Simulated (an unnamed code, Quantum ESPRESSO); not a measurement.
**SiC (001), wurtzite: biaxial strain and the free axis**

A thin film takes the in-plane lattice of its substrate and is free along the normal. How do the free axis and the stress follow the misfit? The strained cell has c along the film normal; unstrained it is a = 3.0760 Å, b = 3.0760 Å, c = 5.0478 Å, α = 90.00°, β = 90.00°, γ = 120.00°, with 4 atoms.

Calculated with Quantum ESPRESSO 7.5, PBEsol, GBRV 1.5 ultrasoft potentials, cutoff 680 eV, Fermi–Dirac smearing 0.02 eV, k-mesh 10×10×6, no spin polarisation, no spin-orbit coupling.

Relaxed positions at 0 %:

```
atom       x       y       z
  Si  0.3333  0.6667  0.0009
  Si  0.6667  0.3333  0.5009
   C  0.6667  0.3333  0.1251
   C  0.3333  0.6667  0.6251
```

```
ε∥ (%)   a (Å)   c (Å)  ε⊥ (%)  σ (GPa, tension positive)
    −3  2.9837  5.0819   0.675                     −20.36
    −2  3.0145  5.0700   0.439                     −13.06
    −1  3.0452  5.0586   0.213                      −6.28
     0  3.0760  5.0478   0.000                       0.00
     2  3.1375  5.0278  −0.396                      11.10
     3  3.1683  5.0184  −0.583                      15.95
```

**Question.** A film of this kind shows the reflection with d = c/2 at 2θ = 35.615° (Cu Kα1, λ = 1.5406 Å). What are its in-plane strain and stress?

Least squares with y = y0 + y1 ε + y2 ε² (ε in %) gives ε⊥ = 0.000 + (−0.2093) ε + (0.0052) ε² and σ = 0.00 + (6.048) ε + (−0.246) ε² GPa. The linear terms put the ratio of free to applied strain at −0.209 and the biaxial modulus at 605 GPa.

Bragg's law gives c = 2λ/(2 sin θ) = 5.0376 Å, so ε⊥ = −0.203 %. Solving the quadratic for the root near zero gives ε∥ = 0.99 % and σ = 5.76 GPa. The run was made at +1 % and its stress is 5.79 GPa.

With c as the unique axis, zero normal stress gives ε⊥/ε∥ = −2C13/C33 for relaxed atoms, so 2C13/C33 is about 0.21.

The negative ε² term means that the crystal stiffens in compression and softens in tension.

The same fit over all rows at other levels or in other programs gives the strain ratio = −0.202 with PBEsol (Quantum ESPRESSO, PseudoDojo), −0.208 with LDA (Quantum ESPRESSO, GBRV) and −0.212 with PBEsol (unnamed code).

Wall times in the study that this comes from, which may hold more runs than are used here (SiC, 4 atoms, k-mesh 10×10×6), on shared hosts:

| program | run | level | cutoff | hardware | runs | wall time |
| --- | --- | --- | --- | --- | --- | --- |
| unnamed code | cell relaxation | PBEsol | 600 eV | 8 threads of Arm Neoverse V1 | 1 | 4.3 s |
| unnamed code | cell relaxation and bands | PBEsol | 600 eV | 8 threads of Arm Neoverse V1 | 7 | 3.2 to 5.8 s each |

[Logs are printed without paths, hosts, clocks, repeated set-up lines and the standing remarks that a program may print on its own settings, such as how far it seeks lower states.]
